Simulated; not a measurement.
# Quasiparticle gap of Ga2Se3 (alpha (ferroelectric) quintuple layer), part 2 of 2

Aim: the quasiparticle gap of Ga2Se3 (alpha (ferroelectric) quintuple layer), starting from HSE06.

HSE06, then G0W0 on it, plane waves, PAW. Known limits of the many-body steps: finite bands, screening cutoff and k mesh; no spin-orbit coupling in G0W0; d shells not analysed; screening cutoff under 40 eV.

So far. Step 2 (The starting point: HSE06): Over mesh and listed points the gap is 1.792 eV, from k = (0.150, 0.000, 0.000) to k = Γ. The least direct gap found is 2.030 eV, at k = Γ. On the 3×3×1 mesh alone the same run gives 1.957 eV, so that mesh misses an edge of HSE06: 1.957 − 1.792 = +0.165 eV. The program's warnings for this run: metallic iterate; xc potential rough in thin density.

In doubt: masses and optical values from hybrid runs of this build are listed as unsure (step 3), which bears on the screening that GW takes from such a start.

## 3. One-shot GW

G0W0 replaces the xc potential by a self-energy built once from the orbitals of the start. Levels are corrected in the window of bands that the input names, at points of the mesh.

This step: G0W0 on HSE06, plane waves, PAW; PAW set soft_1.

Contents of input.yaml:

```yaml
crystal:
  lattice:
    - [3.8423570834, 0.0, 0.0]
    - [-1.9211785417, 3.3275788446, 0.0]
    - [0.0, 0.0, 35.9]
  atoms:
    - { symbol: Se, position: [0.0, 0.0, 0.5884270315] }
    - { symbol: Ga, position: [0.3333333333, 0.6666666667, 0.556571838] }
    - { symbol: Se, position: [0.3333333333, 0.6666666667, 0.4908311595] }
    - { symbol: Ga, position: [0.6666666667, 0.3333333333, 0.4462090722] }
    - { symbol: Se, position: [0.0, 0.0, 0.4115729685] }
  periodic: [true, true, false]
kpoints:
  mp_grid: { grid: [6, 6, 1] }
hamiltonian:
  xc: hse06
  pseudopotentials: { kind: paw, paw: { folder: soft_1 } }
scf:
  occupations: { method: fixed }
gw:
  n_empty_bands: 253
  ecut_chi: 39.0
  qp_bands: [v2, c2]
  qp_kpoints: band_edges
  screening: { model: contour_deformation }
```

Command:

```console
> dft run input.yaml --threads 4 --pin off --max-ram 17510MiB --backend cpu --events-out ev --progress --plain --runs-dir out
```

Numbers of over 12 decimals in the logs are rounded to 6 here.

The program printed:

```text
[...]
Crystal: 5 atoms, lattice volume = 459.008 Å³
Basis set: ecut = 420 eV, 8927 PW (Γ)
Bands: 45, of which v1, the nominal top of the filled ones, is band 37 counted from 1 (36 counted from 0)
Symmetry: 6 space group operations
[...]
k-points: 7 of 36 (time reversal used)
[...]
SCF iter  16: F=-23975.850585 eV  HF=-23975.850589 eV  |F-HF|=3.93e-6  |Δ(HF+E_count)|=   6.40e-5  Δρ=3.54e-5  dr2=4.24e-6  ethr=3.83e-7  ⟨swp⟩=3.9  Hψ=745  notcnv=0
SCF 1 stopped early in 16 iterations: F = -23975.850585 eV  dr2 = 4.24e-6
[...]
Frozen-core exchange: fock
SCF iter   1: F=—  HF=-23981.445868 eV  |F-HF|=—  |Δ(HF+E_count)|=         —  Δρ=6.51e-3  dr2=1.01e-1  ethr=5.73e-8  ⟨swp⟩=18.3  Hψ=2296  notcnv=2
[...]
SCF iter  11: F=-23981.425646 eV  HF=-23981.425665 eV  |F-HF|=1.89e-5  |Δ(HF+E_count)|=   1.29e-5  Δρ=1.39e-5  dr2=2.13e-5  ethr=1.16e-8  ⟨swp⟩=4.6  Hψ=945  notcnv=0
SCF 2 stopped early in 11 iterations: F = -23981.425646 eV  dr2 = 2.13e-5
[...]
hybrid outer 1: dexx = +2.877e-2 eV, tail = 2.63e-4 eV
[...]
Frozen-core exchange: fock
SCF iter   1: F=—  HF=-23981.425619 eV  |F-HF|=—  |Δ(HF+E_count)|=         —  Δρ=3.37e-5  dr2=6.48e-6  ethr=1.78e-6  ⟨swp⟩=3.9  Hψ=731  notcnv=0
[...]
SCF iter   5: F=-23981.425625 eV  HF=-23981.425625 eV  |F-HF|=1.69e-8  |Δ(HF+E_count)|=   1.04e-7  Δρ=1.21e-6  dr2=1.60e-8  ethr=1.42e-11  ⟨swp⟩=2.7  Hψ=1584  notcnv=0
SCF 3 converged in 5 iterations: F = -23981.425625 eV  dr2 = 1.60e-8
[...]
NSCF: frozen V_eff on 7 k-points
Exchange-term sweep: 0 of 7 (spin, k) points
Exchange-term sweep: 1 of 7 (spin, k) points, by pair densities for want of memory
Exchange-term sweep: 2 of 7 (spin, k) points, by pair densities for want of memory
Exchange-term sweep: 3 of 7 (spin, k) points, by pair densities for want of memory
Exchange-term sweep: 4 of 7 (spin, k) points, by pair densities for want of memory
Exchange-term sweep: 5 of 7 (spin, k) points, by pair densities for want of memory
Exchange-term sweep: 6 of 7 (spin, k) points, by pair densities for want of memory
Exchange-term sweep: 7 of 7 (spin, k) points, by pair densities for want of memory
G₀W₀ screening: q 1/7
[... further progress lines ...]
[...]
Free energy (F): -23981.425625 eV
Frozen-core exchange: fock
[...]
Internal energy: -23981.425625 eV  (E = F + TS)
E sigma→0 (E₀):  -23981.425625 eV
Fermi energy:    -6.060099 eV
[...]
--- Band table (eV; the first three rows and the last of 7) ---
  k-point 0: bands = [... 33 lower, -6.4257, -6.4257, -6.2964, -6.2964, -4.3463, -3.2744, -1.5233]
  k-point 1: bands = [... 33 lower, -7.3912, -7.2048, -6.9447, -6.0601, -3.3415, -2.5482, -1.4953]
  k-point 2: bands = [... 33 lower, -8.1414, -7.9920, -7.1256, -6.2319, -3.8182, -3.1954, -1.9881]
  k-point 6: bands = [... 33 lower, -8.9830, -8.6621, -8.1086, -6.5546, -3.2661, -2.6620, -0.9866]
  the weakly bound empty levels are not read free of the cell's end (exact_exchange)
  guard bands above this table: 5 of the run's 45 bands. The solve was not asked for them (output.publish_guard_bands: true or output.eigenvalues: true publishes all)
--- G₀W₀: contour deformation, 6 samples at zero and on the imaginary axis and 2 off it, 36 q-points, 253 empty bands' worth ---
  eigenvalues of the whole cell's RPA ε∞ on this k-mesh (on a slab, of 1 + 4πα/V) = 1.2144, 2.6585, 2.6585; static W/v taken at q = 0 is 0.544373
  gw.qp_kpoints: band_edges: 5 of 7 stored k-points solved, in 1 pass; an edge of the gap read off the rows below is read off those points alone
    valence top: of the k-points left out ik 5 came nearest to being solved in a further pass, in band 37 (counted from 1, as in the quasiparticle table): it holds the edge there only if its correction is more favourable than any solved in that band by at least 0.582 eV; those differ by 0.071 eV
    conduction bottom: of the k-points left out ik 5 came nearest to being solved in a further pass, in band 38 (counted from 1, as in the quasiparticle table): it holds the edge there only if its correction is more favourable than any solved in that band by at least 0.868 eV; those differ by 0.224 eV
    ik  band        ε_KS         Σx   Σc(E_QP)       V_xc       Z   E_QP_lin       E_QP  E_QP is
     0    36     -6.2964   -17.8542     1.8827   -16.0473  0.7738    -6.2208    -6.2207  root
     0    37     -6.2964   -17.8542     1.8827   -16.0473  0.7738    -6.2208    -6.2207  root
     0    38     -4.3463   -10.0472    -2.6874   -13.5114  0.8034    -3.5601    -3.5696  root
     0    39     -3.2744   -10.0522    -2.9315   -13.7756  0.7998    -2.4717    -2.4825  root
     1    36     -6.9447   -16.8182     2.0293   -14.8018  0.7626    -6.9318    -6.9318  root
     1    37     -6.0601   -17.7926     1.8460   -16.0413  0.7762    -5.9656    -5.9654  root
     1    38     -3.3415   -10.5106    -2.8383   -14.2058  0.7928    -2.4707    -2.4847  root
     1    39     -2.5482    -9.7246    -3.0963   -13.6016  0.7884    -1.7541    -1.7676  root
     2    36     -7.1256   -16.8052     2.0716   -14.7509  0.7551    -7.1084    -7.1084  root
     2    37     -6.2319   -17.6951     1.8891   -15.8731  0.7739    -6.1649    -6.1648  root
     2    38     -3.8182    -9.2463    -2.7905   -12.7591  0.7966    -3.0873    -3.0959  root
     2    39     -3.1954    -9.2156    -3.0455   -13.0060  0.7939    -2.4402    -2.4506  root
     3    36     -7.0918   -16.7900     2.0900   -14.7199  0.7527    -7.0719    -7.0719  root
     3    37     -6.3558   -17.6541     1.9198   -15.7887  0.7724    -6.3013    -6.3013  root
     3    38     -4.1158    -9.3243    -2.6939   -12.7162  0.7973    -3.4103    -3.4179  root
     3    39     -3.7249    -9.2209    -2.9135   -12.8757  0.7985    -2.9742    -2.9837  root
     6    36     -8.1086   -17.0583     2.0520   -15.0333  0.7508    -8.0815    -8.0815  root
     6    37     -6.5546   -17.0485     2.0432   -15.0294  0.7626    -6.5306    -6.5306  root
     6    38     -3.2661    -8.5672    -2.9385   -12.1381  0.7931    -2.6266    -2.6337  root
     6    39     -2.6620    -9.9413    -3.0768   -13.8560  0.7874    -1.8081    -1.8240  root
```

Elapsed: 12 min, on 4 threads of Arm Neoverse V1, shared host; peak memory 7.4 GiB.

Numbers from this step:

| Quantity | Value |
| --- | --- |
| bands summed | 290 |
| plane waves in the screening matrix | 211 |
| q-points in the mesh | 36 |
| G0W0 gap over the corrected points | 2.396 eV |
| k of the valence top | 0, 0.1667, 0 |
| k of the conduction bottom | 0, 0, 0 |
| starting gap on the mesh | 1.714 eV |
| Z at the valence top | 0.7762 |
| Z at the conduction bottom | 0.8034 |
| least direct G0W0 gap over the corrected points | 2.651 eV |

Over 5 of 7 irreducible mesh points the G0W0 gap is 2.396 eV, from k = (0.000, 0.167, 0.000) to k = Γ. The HSE06 gap of this run on the mesh is 1.714 eV. The two states that bound the G0W0 gap lie that far apart at the start, so the correction of the gap is 2.396 − 1.714 = +0.682 eV. The start of this run differs from the step before in mesh (3×3×1 and 6×6×1). The program's warnings for this run: metallic iterate.

Labels follow the order of the start: v1 is the top filled band, c1 the lowest empty one; levels that stay degenerate share a row, the window can cut a multiplet, doubted levels are not marked in this list, bands outside the window were not corrected, and the list may be a part of the corrected levels. The levels before and after the correction (eV, zero at the valence-band top of each column):

|  | conduction bottom | valence top |
| --- | --- | --- |
| HSE06 | 1.71 | 0.00 |
| G0W0 | 2.40 | 0.00 |

```
                level  occupation  energy (eV)
HSE06         Γ v2-v1           2       -0.236
HSE06            Γ c1           0        1.714
HSE06            Γ c2           0        2.786
HSE06  (0 0.167 0) v2           2       -0.885
HSE06  (0 0.167 0) v1           2        0.000
HSE06  (0 0.167 0) c1           0        2.719
HSE06  (0 0.167 0) c2           0        3.512
 G0W0         Γ v2-v1           2       -0.255
 G0W0            Γ c1           0        2.396
 G0W0            Γ c2           0        3.483
 G0W0  (0 0.167 0) v2           2       -0.966
 G0W0  (0 0.167 0) v1           2        0.000
 G0W0  (0 0.167 0) c1           0        3.481
 G0W0  (0 0.167 0) c2           0        4.198
```

The parts of the quasiparticle energy for the two states that bound the G0W0 gap, in eV on the run's own scale (QP = start + Σx + Σc − Vxc, with Σc at the quasiparticle energy):

| edge | k | band | start | Σx | Σc | Vxc | Z | QP |
| --- | --- | --- | --- | --- | --- | --- | --- | --- |
| valence top | (0.000, 0.167, 0.000) | 37 | −6.060 | −17.793 | 1.846 | −16.041 | 0.776 | −5.965 |
| conduction bottom | Γ | 38 | −4.346 | −10.047 | −2.687 | −13.511 | 0.803 | −3.570 |

For a hybrid start, Vxc holds its share of exact exchange.

## 4. Side by side

Each gap is the least one over the points named; times are wall times on shared hosts, not benchmarks. A G0W0 time includes the run's own self-consistent start. Runs with listed points see these and the mesh alone, so an edge that moves elsewhere is missed.

```csv
level,mesh,"files, cutoff","bands summed, screening",points,gap (eV),valence top,conduction bottom,least direct gap (eV),time
HSE06,3×3×1,"soft_1 PAW, 420 eV",-,mesh and listed points,1.792,"(0.150, 0.000, 0.000)",Γ,2.030,90 s
G0W0@HSE06,6×6×1,"soft_1 PAW, 420 eV","290, 39 eV",5 of 7 irreducible mesh points,2.396,"(0.000, 0.167, 0.000)",Γ,2.651,12 min
```

## 5. What came out

```json
{
  "HSE06 gap over mesh and listed points": "1.792 eV, from k = (0.150, 0.000, 0.000) to k = Γ",
  "G0W0@HSE06 gap over 5 of 7 irreducible mesh points": "2.396 eV, from k = (0.000, 0.167, 0.000) to k = Γ",
  "GW settings": "6×6×1 mesh, 253 empty bands, screening to 39 eV, PAW set soft_1 files",
  "known limits": "finite bands, screening cutoff and k mesh; no spin-orbit coupling in G0W0; d shells not analysed; screening cutoff under 40 eV"
}
```

What this shows: Over 5 of 7 irreducible mesh points the G0W0 gap is 2.396 eV, from k = (0.000, 0.167, 0.000) to k = Γ. The HSE06 gap of this run on the mesh is 1.714 eV. The two states that bound the G0W0 gap lie that far apart at the start, so the correction of the gap is 2.396 − 1.714 = +0.682 eV. The valence state moves by −5.965 − (−6.060) = +0.095 eV and the conduction state by −3.570 − (−4.346) = +0.776 eV, on the run's own scale; how far single levels stand from their limit in bands is not shown. Over mesh and listed points, HSE06 puts the valence top at k = (0.150, 0.000, 0.000), which is no corrected point. The start's gap on the mesh of the G0W0 run, 1.714 eV, is no wider than the 1.792 eV found there (the runs differ in mesh (3×3×1 and 6×6×1)), so it is not shown that this mesh misses an edge. Levels at other points were not corrected, so a lower G0W0 gap elsewhere in the zone is not ruled out. No second run with other bands and screening cutoff is shown, so the distance to the basis limit is not known. On another start, G0W0@PBE runs of this series (6×6×1 mesh, soft_1 PAW; not shown as steps) give 1.957 eV with 126 bands and 19.5 eV, 1.932 eV with 290 bands and 39 eV and 1.983 eV with 583 bands and 65 eV. G0W0 on other starts in this series, not shown as steps and not all at these settings: 1.932 eV on PBE (6×6×1, soft_1 PAW, 290 bands, 39 eV). Two runs of this series at another level, not shown as steps, test spin-orbit coupling. PBE+SOC against PBE: 0.925 − 0.928 = −0.003 eV. The runs also differ in mesh (6×6×1 and 9×9×1), so how much of this comes from spin-orbit coupling alone is not known. What spin-orbit coupling does to the G0W0 levels was not computed, so no sum with the G0W0 gap is formed. For the G0W0 step: the program's warnings for this run: metallic iterate. The G0W0 runs are scalar-relativistic. One-shot GW is known to converge slowly in bands for compounds with shallow d shells. The cell holds Ga; the filling of the d shell and its place against the gap were not analysed here. No pair of G0W0 runs that differ in the mesh alone is shown (6×6×1 is a supercell whose nearest images lie 23 Å apart), so the error from the mesh is not known here. G0W0 is shown with one set of atomic data (soft_1 PAW), so the error from the files is not known here. A screening cutoff under 40 eV is crude: G0W0@HSE06 with 290 bands at 39 eV.

[Paths, hosts, dates, memory and timing lines, banners, echoed tables and standing remarks are left out of the program output.]

[Logs are printed without paths, hosts, clocks, repeated set-up lines and the standing remarks that a program may print on its own settings, such as how far it seeks lower states.]

[Runs of the session that timed out or met a known fault of the program may be left out.]

[Cells called generated may have been cut or substituted from an entry of the Crystallography Open Database or the Materials Project.]

[Hosts, paths, dates, database ids (printed as entryN), source tags and the programs' standing remarks are cut or masked in the printed files.]
